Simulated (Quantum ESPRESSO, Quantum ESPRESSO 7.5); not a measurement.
**1T-SnSSe, 1 layer: a series in biaxial strain**

Wanted: a table for 1T-SnSSe, 1 layer against biaxial strain, and what can be fitted to it.

Method: plane-wave DFT, PBE, GBRV ultrasoft pseudopotentials, in Quantum ESPRESSO 7.5.

### 1. Set-up

The cell holds 3 atoms: 1 Se, 1 Sn and 1 S. Cell: a = 3.785 Å, b = 3.785 Å, c = 17.048 Å, α = 90.0°, β = 90.0°, γ = 120.0°. It derives from SnSSe. Vacuum lies along c.

Coordinates:

```cif
data_structure
_symmetry_space_group_name_H-M 'P 1'
_symmetry_Int_Tables_number 1
_cell_length_a 3.7850
_cell_length_b 3.7850
_cell_length_c 17.0479
_cell_angle_alpha 90.000
_cell_angle_beta 90.000
_cell_angle_gamma 120.000
_cell_volume 211.51
loop_
_atom_site_label
_atom_site_type_symbol
_atom_site_fract_x
_atom_site_fract_y
_atom_site_fract_z
_atom_site_occupancy
Se1 Se 0.66667 0.33333 0.43994 1
Sn2 Sn 0.00000 0.00000 0.50760 1
S3 S 0.33333 0.66667 0.56006 1
```

Set-up: Cell and atoms are first relaxed; each strained cell is then held and the atoms relax in it. A periodic run with 15 Å of vacuum in the starting cell and a dipole correction gives the vacuum levels, and bands follow along a path. The bands are repeated with spin-orbit coupling and fully relativistic files.

Members -2, -1, 0, 1 and 2 took the same steps and show in the table alone.

This sheet is a model structure: its symmetry is held, and its stability is not tested here.

### 2. Variable-cell relaxation of the reference

What the set-up leaves free in this member is relaxed.

ref.relax.in

```
&control
  prefix = 'ref.relax'
  outdir = './out'
  pseudo_dir = './pseudo'
  nstep = 80
  forc_conv_thr = 0.0004
  calculation = 'vc-relax'
  etot_conv_thr = 1e-06
/
&system
  ibrav = 0
  nat = 3
  ntyp = 3
  ecutwfc = 50
  ecutrho = 250
  occupations = 'smearing'
  smearing = 'fd'
  degauss = 0.004
/
&electrons
  conv_thr = 1e-09
  mixing_beta = 0.4
  electron_maxstep = 120
  mixing_mode = 'plain'
/
&ions
/
&cell
  cell_dofree = '2Dxy'
  press_conv_thr = 0.3
/
ATOMIC_SPECIES
  Se  78.9710  se_pbe_v1.uspp.F.UPF
  Sn  118.7100  sn_pbe_v1.4.uspp.F.UPF
  S   32.0600  s_pbe_v1.4.uspp.F.UPF
CELL_PARAMETERS angstrom
  3.78500000000000 0.00000000000000 0.00000000000000
  -1.89250000000000 3.27790615332410 0.00000000000000
  0.00000000000000 0.00000000000000 17.04787102000359
ATOMIC_POSITIONS crystal
  Se  0.666666666700 0.333333333300 0.439937631579
  Sn  0.000000000000 0.000000000000 0.507596744418
  S   0.333333333300 0.666666666700 0.560062368421
K_POINTS automatic
  12 12 1 0 0 0
```

The run is started by

```bash
OMP_NUM_THREADS=1 mpirun -n 4 pw.x -nk 4 -in ref.relax.in > ref.relax.out
```

What it wrote:

```text
Program PWSCF v.7.5 starts
[citation notice left out]

     Parallel version (MPI & OpenMP), running on       4 processor cores
     Number of MPI processes:                 4
     Threads/MPI process:                     1

     MPI processes distributed on     1 nodes
[...]
Current dimensions of program PWSCF are:
     Max number of different atomic species (ntypx) = 10
     Max number of k-points (npk) =  40000
     Max angular momentum in pseudopotentials (lmaxx) =  4
     Message from routine setup:
     using ibrav=0 with symmetry is DISCOURAGED, use correct ibrav instead

     K-points division:     npool     =       4
     Subspace diagonalization in iterative solution of the eigenvalue problem:
     a serial algorithm will be used

     G-vector sticks info
     --------------------
     sticks:   dense  smooth     PW     G-vecs:    dense   smooth      PW
     Sum         871     703    199                95017    68083   10777

     Using Slab Decomposition

     bravais-lattice index     =            0
     lattice parameter (alat)  =       7.1526  a.u.
     unit-cell volume          =    1427.3456 (a.u.)^3
     number of atoms/cell      =            3
     number of atomic types    =            3
     number of electrons       =        26.00
     number of Kohn-Sham states=           17
     kinetic-energy cutoff     =      50.0000  Ry
     charge density cutoff     =     250.0000  Ry
     scf convergence threshold =      1.0E-09
     mixing beta               =       0.4000
     number of iterations used =            8  plain     mixing
     energy convergence thresh.=      1.0E-06
     force convergence thresh. =      4.0E-04
     press convergence thresh. =      3.0E-01
     Exchange-correlation=  SLA  PW   PBX  PBC
                           (   1   4   3   4   0   0   0)
     nstep                     =           80

     celldm(1)=   7.152613  celldm(2)=   0.000000  celldm(3)=   0.000000
     celldm(4)=   0.000000  celldm(5)=   0.000000  celldm(6)=   0.000000

     crystal axes: (cart. coord. in units of alat)
               a(1) = (   1.000000   0.000000   0.000000 )
               a(2) = (  -0.500000   0.866025   0.000000 )
               a(3) = (   0.000000   0.000000   4.504061 )

     reciprocal axes: (cart. coord. in units 2 pi/alat)
               b(1) = (  1.000000  0.577350 -0.000000 )
               b(2) = (  0.000000  1.154701  0.000000 )
               b(3) = (  0.000000 -0.000000  0.222022 )

     PseudoPot. # 1 for Se read from file:
     ./pseudo/se_pbe_v1.uspp.F.UPF
     Pseudo is Ultrasoft + core correction, Zval =  6.0
     Generated by new atomic code, or converted to UPF format
     Using radial grid of  877 points,  6 beta functions with:
                l(1) =   0
                l(2) =   0
                l(3) =   1
                l(4) =   1
                l(5) =   2
                l(6) =   2
     Q(r) pseudized with  8 coefficients,  rinner =    1.300   1.300   1.300
                                                       1.300   1.300

     PseudoPot. # 2 for Sn read from file:
     ./pseudo/sn_pbe_v1.4.uspp.F.UPF
     Pseudo is Ultrasoft + core correction, Zval = 14.0
     Generated by new atomic code, or converted to UPF format
     Using radial grid of  891 points,  6 beta functions with:
                l(1) =   0
                l(2) =   0
                l(3) =   1
                l(4) =   1
                l(5) =   2
                l(6) =   2
     Q(r) pseudized with  8 coefficients,  rinner =    1.350   1.350   1.350
                                                       1.350   1.350

     PseudoPot. # 3 for S  read from file:
     ./pseudo/s_pbe_v1.4.uspp.F.UPF
     Pseudo is Ultrasoft + core correction, Zval =  6.0
     Generated by new atomic code, or converted to UPF format
     Using radial grid of  907 points,  6 beta functions with:
                l(1) =   0
                l(2) =   0
                l(3) =   1
                l(4) =   1
                l(5) =   2
                l(6) =   2
     Q(r) pseudized with  8 coefficients,  rinner =    1.300   1.300   1.300
                                                       1.300   1.300

     atomic species   valence    mass     pseudopotential
     Se                6.00    78.97100     Se( 1.00)
     Sn               14.00   118.71000     Sn( 1.00)
     S                 6.00    32.06000     S ( 1.00)

      6 Sym. Ops. (no inversion) found

   Cartesian axes

     site n.     atom                  positions (alat units)
         1        Se     tau(   1) = (   0.5000000   0.2886751   1.9815059  )
         2        Sn     tau(   2) = (   0.0000000   0.0000000   2.2862467  )
         3        S      tau(   3) = (  -0.0000000   0.5773503   2.5225551  )

     number of k points=    19  Fermi-Dirac smearing, width (Ry)=  0.0040
                       cart. coord. in units 2pi/alat
        k(    1) = (   0.0000000   0.0000000   0.0000000), wk =   0.0138889
        k(    2) = (   0.0000000   0.0962250   0.0000000), wk =   0.0833333
        k(    3) = (   0.0000000   0.1924501   0.0000000), wk =   0.0833333
        k(    4) = (   0.0000000   0.2886751   0.0000000), wk =   0.0833333
        k(    5) = (   0.0000000   0.3849002   0.0000000), wk =   0.0833333
        k(    6) = (   0.0000000   0.4811252   0.0000000), wk =   0.0833333
        k(    7) = (   0.0000000  -0.5773503   0.0000000), wk =   0.0416667
        k(    8) = (   0.0833333   0.1443376   0.0000000), wk =   0.0833333
        k(    9) = (   0.0833333   0.2405626   0.0000000), wk =   0.1666667
        k(   10) = (   0.0833333   0.3367877   0.0000000), wk =   0.1666667
[...]
k(   19) = (   0.3333333   0.5773503   0.0000000), wk =   0.0277778

     Dense  grid:    95017 G-vectors     FFT dimensions: (  36,  36, 180)

     Smooth grid:    68083 G-vectors     FFT dimensions: (  36,  36, 150)

     Estimated max dynamical RAM per process >     162.42 MB

     Estimated total dynamical RAM >     580.09 MB

     Check: negative core charge=   -0.000001

     Initial potential from superposition of free atoms

     starting charge      24.9998, renormalised to      26.0000

     negative rho (up, down):  1.860E-04 0.000E+00
     Starting wfcs are   17 randomized atomic wfcs

     total cpu time spent up to now is        3.2 secs

     per-process dynamical memory:    81.9 Mb

     Self-consistent Calculation

     iteration #  1     ecut=    50.00 Ry     beta= 0.40
     Davidson diagonalization with overlap
     ethr =  1.00E-02,  avg # of iterations =  5.3

[...]
Total force =     0.115111     Total SCF correction =     0.000102

     Computing stress (Cartesian axis) and pressure

     negative rho (up, down):  3.175E-04 0.000E+00
          total   stress  (Ry/bohr**3)                   (kbar)     P=       21.89
   0.00010944  -0.00000000   0.00000000           16.10       -0.00        0.00
   0.00000000   0.00010944   0.00000000            0.00       16.10        0.00
  -0.00000000   0.00000000   0.00022746           -0.00        0.00       33.46

     Energy error            =      5.7E-02 Ry
     Gradient error          =      8.7E-02 Ry/Bohr
     Cell gradient error     =      1.6E+01 kbar

     number of scf cycles    =   3
     number of bfgs steps    =   2

     enthalpy           old  =    -226.9186304957 Ry
     enthalpy           new  =    -226.9754096724 Ry

     CASE: enthalpy          _new < enthalpy          _old

     new trust radius        =       0.2948314422 bohr
     new conv_thr            =       0.0000000010 Ry

     new unit-cell volume =   1566.79479 a.u.^3 (   232.17503 Ang^3 )
     density =      1.64313 g/cm^3

CELL_PARAMETERS (angstrom)
   3.965585955   0.000000000   0.000000000
  -1.982792977   3.434298178   0.000000000
   0.000000000   0.000000000  17.047871020

ATOMIC_POSITIONS (crystal)
Se               0.6666666667        0.3333333333        0.4191443079
Sn              -0.0000000000       -0.0000000000        0.5060270077
S                0.3333333333        0.6666666667        0.5824254288

[...]
NEW-OLD atomic charge density approx. for the potential
     New effective cutoffs (rho, wfc):  249.57   49.93

     negative rho (up, down):  4.342E-04 0.000E+00

     total cpu time spent up to now is      137.7 secs

     per-process dynamical memory:    87.6 Mb

[...]
!    total energy              =    -227.00500279 Ry
[...]
Total force =     0.035820     Total SCF correction =     0.000066
[...]
number of bfgs steps    =   3
[...]
new trust radius        =       0.0972421638 bohr
[...]
!    total energy              =    -227.00806844 Ry
[...]
Total force =     0.014388     Total SCF correction =     0.000051
[...]
number of bfgs steps    =   4
[...]
new trust radius        =       0.0699372280 bohr
[...]
!    total energy              =    -227.01017556 Ry
[...]
Total force =     0.002585     Total SCF correction =     0.000033
[...]
number of bfgs steps    =   5
[...]
new trust radius        =       0.0769309508 bohr
[...]
!    total energy              =    -227.01324428 Ry
[...]
Total force =     0.011119     Total SCF correction =     0.000013
[...]
number of bfgs steps    =   6
[...]
new trust radius        =       0.1153964262 bohr
[...]
!    total energy              =    -227.01687386 Ry
[...]
Total force =     0.019090     Total SCF correction =     0.000010
[...]
number of bfgs steps    =   7
[...]
new trust radius        =       0.1730946392 bohr
[...]
!    total energy              =    -227.02013555 Ry
[...]
Total force =     0.017133     Total SCF correction =     0.000038
[...]
number of bfgs steps    =   8
[...]
new trust radius        =       0.0345069988 bohr
[...]
!    total energy              =    -227.02085006 Ry
[...]
Total force =     0.005532     Total SCF correction =     0.000015
[...]
number of bfgs steps    =   9
[...]
new trust radius        =       0.0224481173 bohr
[...]
Self-consistent Calculation

     iteration #  1     ecut=    50.00 Ry     beta= 0.40
     Davidson diagonalization with overlap
     ethr =  1.00E-06,  avg # of iterations =  6.3

     Threshold (ethr) on eigenvalues was too large:
     Diagonalizing with lowered threshold

     Davidson diagonalization with overlap
     ethr =  7.83E-08,  avg # of iterations =  3.0

     negative rho (up, down):  2.279E-04 0.000E+00

     total cpu time spent up to now is      413.5 secs

     total energy              =    -227.02092897 Ry
     estimated scf accuracy    <       0.00001989 Ry

[...]
iteration #  8     ecut=    50.00 Ry     beta= 0.40
[...]
negative rho (up, down):  2.283E-04 0.000E+00

[...]
End of self-consistent calculation

          k = 0.0000 0.0000 0.0000 (  8437 PWs)   bands (ev):

   -22.9031 -22.9031 -22.8678 -22.8520 -22.8520 -15.2862 -13.8076  -7.1868
    -2.9013  -2.6400  -2.6400  -1.7119  -1.7119  -0.0388   1.5857   3.0886
     3.0886

          k =-0.0000 0.0968 0.0000 (  8452 PWs)   bands (ev):

   -22.9061 -22.9002 -22.8657 -22.8541 -22.8520 -15.2163 -13.7580  -7.2036
    -3.1293  -2.8650  -2.7896  -2.1585  -1.7244   0.2967   2.0099   2.9280
     3.2505

          k =-0.0000 0.1936 0.0000 (  8474 PWs)   bands (ev):

   -22.9150 -22.8923 -22.8620 -22.8570 -22.8513 -15.0112 -13.6209  -7.2965
    -4.0693  -3.1352  -2.9960  -2.7409  -1.7899   0.5677   2.3239   3.3551
     3.6315

          k =-0.0000 0.2905 0.0000 (  8508 PWs)   bands (ev):

   -22.9285 -22.8836 -22.8681 -22.8485 -22.8480 -14.6872 -13.4329  -7.5746
    -4.9453  -3.6614  -3.5218  -2.6389  -1.9064   0.2335   2.5256   3.8990
     3.9968

          k =-0.0000 0.3873 0.0000 (  8544 PWs)   bands (ev):

   -22.9432 -22.8787 -22.8744 -22.8410 -22.8387 -14.2819 -13.2607  -8.0593
    -5.5995  -4.0191  -3.8498  -2.5449  -2.0303  -0.2808   2.6008   3.8769
     4.1868

          k =-0.0000 0.4841 0.0000 (  8536 PWs)   bands (ev):

   -22.9540 -22.8786 -22.8772 -22.8336 -22.8312 -13.8755 -13.1894  -8.5294
    -6.0350  -4.0817  -4.0647  -2.5172  -2.1208  -0.6630   2.5432   3.8117
     4.2357

[...]
the Fermi energy is    -1.2307 ev

!    total energy              =    -227.02093078 Ry
     estimated scf accuracy    <          3.6E-11 Ry
     smearing contrib. (-TS)   =      -0.00000137 Ry
     internal energy E=F+TS    =    -227.02092941 Ry

     The total energy is F=E-TS. E is the sum of the following terms:
     one-electron contribution =    -662.28796036 Ry
     hartree contribution      =     338.22291612 Ry
     xc contribution           =     -81.17459166 Ry
     ewald contribution        =     178.21870648 Ry

     convergence has been achieved in   8 iterations

     negative rho (up, down):  2.283E-04 0.000E+00

     Forces acting on atoms (cartesian axes, Ry/au):

     atom    1 type  1   force =     0.00000000    0.00000000    0.00024086
     atom    2 type  2   force =     0.00000000   -0.00000000   -0.00058903
     atom    3 type  3   force =     0.00000000   -0.00000000    0.00034817

     Total force =     0.000725     Total SCF correction =     0.000009

     Computing stress (Cartesian axis) and pressure

     negative rho (up, down):  2.283E-04 0.000E+00
          total   stress  (Ry/bohr**3)                   (kbar)     P=       -0.99
   0.00000015   0.00000000   0.00000000            0.02        0.00        0.00
  -0.00000000   0.00000015  -0.00000000           -0.00        0.02       -0.00
   0.00000000   0.00000000  -0.00002054            0.00        0.00       -3.02

     Energy error            =      8.1E-05 Ry
     Gradient error          =      5.9E-04 Ry/Bohr
     Cell gradient error     =      2.3E-02 kbar

     number of scf cycles    =  11
     number of bfgs steps    =  10

     enthalpy           old  =    -227.0208500550 Ry
     enthalpy           new  =    -227.0209307782 Ry

     CAS
```

The job ended after 8.9 min (4 MPI ranks of Arm Neoverse N1, shared host; peak memory 0.72 GiB).

The steps of the relaxation:

```csv
step,energy less that of the first step (eV),largest force (eV/Å),volume (Å³)
1,0.0000,5.2510,211.51
2,-1.3294,3.6086,219.56
3,-2.1019,2.2440,226.16
4,-2.5046,0.7017,232.18
5,-2.5463,0.2698,232.45
6,-2.5750,0.0503,230.82
7,-2.6167,0.2315,226.68
8,-2.6661,0.3881,220.04
9,-2.7105,0.3359,210.27
10,-2.7202,0.1033,208.50
11,-2.7213,0.0151,208.92
12,-2.7213,0.0073,208.94
13,-2.7163,0.0072,208.94
```

```csv
cell as run,before,after,change
a (Å),3.785,3.762,-0.6 %
b (Å),3.785,3.762,-0.6 %
```

The atoms that moved most (Å, along periodic axes as changes of fractional coordinates times the final cell, across vacuum about the mean position):

```csv
atom,dx,dy,dz,length
S3,0.000,0.000,0.538,0.538
Se1,0.000,0.000,-0.504,0.504
Sn2,0.000,0.000,-0.034,0.034
```

Final coordinates:

```xyz
3
Lattice="3.7619 0.0000 0.0000 -1.8809 3.2579 0.0000 0.0000 0.0000 17.0479" Properties=species:S:1:pos:R:3
Se    1.8809    1.0860    6.9960
Sn    0.0000    0.0000    8.6197
S     0.0000    2.1719   10.0856
```

 The last row is no step: it is a fresh SCF in the final cell with a new plane-wave basis, +5 meV from the row before.

Read from the output:

- free energy: -3088.7722 eV
- Fermi energy: -1.232 eV

(Continued in part 2 of 9.)

[Logs are printed without paths, hosts, clocks, repeated set-up lines and the standing remarks that a program may print on its own settings, such as how far it seeks lower states.]

[Hosts, paths, dates, database ids (printed as entryN), source tags and the programs' standing remarks are cut or masked in the printed files.]

[Maps of the electrostatic potential energy from the unnamed code leave out the sawtooth potential of an applied field or a dipole correction, so their vacuum need not be flat; planar profiles and work functions include it.]
